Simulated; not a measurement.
Records of electronic-structure calculations.

### How much does Al in Cu(100), 2x2 scatter?

The cell holds 56 atoms: 55 Cu and 1 Al. Its edges and angles: a = 5.112 Å, b = 5.112 Å, c = 25.305 Å, α = 90.0°, β = 90.0°, γ = 90.0°. It derives from Cu. Regions: lead, 32 atoms (32 Cu); scattering region, 24 atoms (23 Cu and 1 Al). The structure is stacked along c, and the current runs across the ab planes.

- method: plane-wave DFT, PBE, PAW files; relaxation with the lead's layers held; PAW set soft_1 (and 2 further levels or steps)
- program: unnamed code
- settings of one run: cutoff 420 eV, 4×4×1 k-mesh, Fermi-Dirac occupations, smearing width 0.1 eV, face Cu(100), defect Al, site substitutional, lateral cell 2x2, PAW set soft 1
- cost: 3 runs, 18 min in all on 4 threads of Arm Neoverse V1, shared host (the runs of this entry)
- notes: The program’s warnings: symmetry narrowed by constraints.
- share of channels that pass, rigid: 0.885
- area resistance, rigid: 0.121 fΩ m²
- resistivity per at.% from the area resistance, times 3/4, rigid: 2.01 µΩ cm
- share of channels that pass, relaxed: 0.887
- area resistance, relaxed: 0.117 fΩ m²
- resistivity per at.% from the area resistance, times 3/4, relaxed: 1.93 µΩ cm

The plane of defects adds 0.12 fΩ m². Scaled to one atomic per cent that is 2.6 µΩ cm as it stands and 1.9 with the factor 3/4 for isotropic scattering on a spherical Fermi surface. These are rough estimates of the dilute value, not bounds. One Al in each 2x2 cell reflects 11 % of the lead's channels.

[Hosts, paths, dates, database ids (printed as entryN), source tags and the programs' standing remarks are cut or masked in the printed files.]
